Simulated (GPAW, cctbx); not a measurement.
# By hand: from a DFT structure factor to an extinction distance in BN

BN, P6_3mc (no. 186), a = 2.5540 Å, b = 2.5540 Å, c = 4.2232 Å, α = 90.00°, β = 90.00°, γ = 120.00°.

| atom | mult. | x | y | z |
| --- | --- | --- | --- | --- |
| N1 | 2 | 1/3 | 2/3 | 0.3759 |
| B1 | 2 | 1/3 | 2/3 | 0.0011 |

The structure was built from the wurtzite structure type, with a starting volume within about 10 % of a database entry's, and then relaxed; it need not be the stable form.

A DFT run (GPAW, PBE, 550 eV, 8×8×5 k-points (along the axes of the calculation cell), Fermi–Dirac width 0.05 eV) gives the static X-ray structure factor of 100 as 7.126 e for the conventional cell; superposed free atoms give 6.607 e. **Problem.** Find the Fourier component V of the crystal potential and the two-beam extinction distance at 80 kV in both cases.

## 1. Geometry

The cell volume is Ω = 23.86 Å³ and d(100) = 2.2118 Å, so g = 1/d = 0.4521 Å⁻¹.

## 2. The nuclei

Electrons feel nuclei as well as electrons, so the nuclear charges are summed with the same phases.

Phase sums Σ exp(2πi h·x), turned so that the total is real and positive: N +1.000, B +1.000. Then F_Z = 7 × (+1.000) + 5 × (+1.000) = 12.00 e. The electron term has the same sign for this reflection.

## 3. Mott–Bethe

Poisson's equation, term by term, gives V = (e/4πε₀)(F_Z − F)/(πΩg²), with e/4πε₀ = 14.3996 V Å.

The prefactor is 14.3996 × 2.2118²/(π × 23.86) = 0.93991 V per electron. Free atoms: (12.00 − 6.607) × 0.93991 = 5.069 V. Crystal: (12.00 − 7.126) × 0.93991 = 4.581 V. F changes by +7.86 % and V by -9.6 %: the same 0.52 e is measured against F_Z − F = 5.4 e in place of F = 6.6 e.

## 4. Extinction distance

In the two-beam case ξ = 1/(λU) with U = 2γm₀eV/h², that is ξ = 150.41 V Å²/(γλV).

At 80 kV, λ = 0.04176 Å and γ = 1.1566. Free atoms: ξ = 614 Å. Crystal: ξ = 680 Å. The thickness fringes go as sin²(πt/ξ), so the two patterns slip by a quarter of a period when t|1/ξ₁ − 1/ξ₀| = 1/4, at t ≈ 160 nm. Thermal motion, absorption and many-beam coupling, left out here, change a real pattern.

## 5. Answer

V(100) is 4.58 V against 5.07 V, and ξ is 680 against 614 Å. Limits: static atoms, two beams.

What the underlying runs cost (BN), on shared hosts:

| program | run | level | atoms | k-mesh | cutoff | hardware | wall time |
| --- | --- | --- | --- | --- | --- | --- | --- |
| GPAW | relaxation | PBE | 4 | 6×6×4 | 900 eV | 4 MPI ranks of Arm Neoverse N1 | 38 s |
| GPAW | SCF and density | PBE | 4 | 8×8×5 | 550 eV | 4 MPI ranks of Arm Neoverse N1 | 9.6 s |
| cctbx | structure factors | – | – | – | – | 1 thread of Arm Neoverse N1 | 0.48 s |

Each time is that of one step. Some steps read the files of earlier runs, which need not all be listed here.
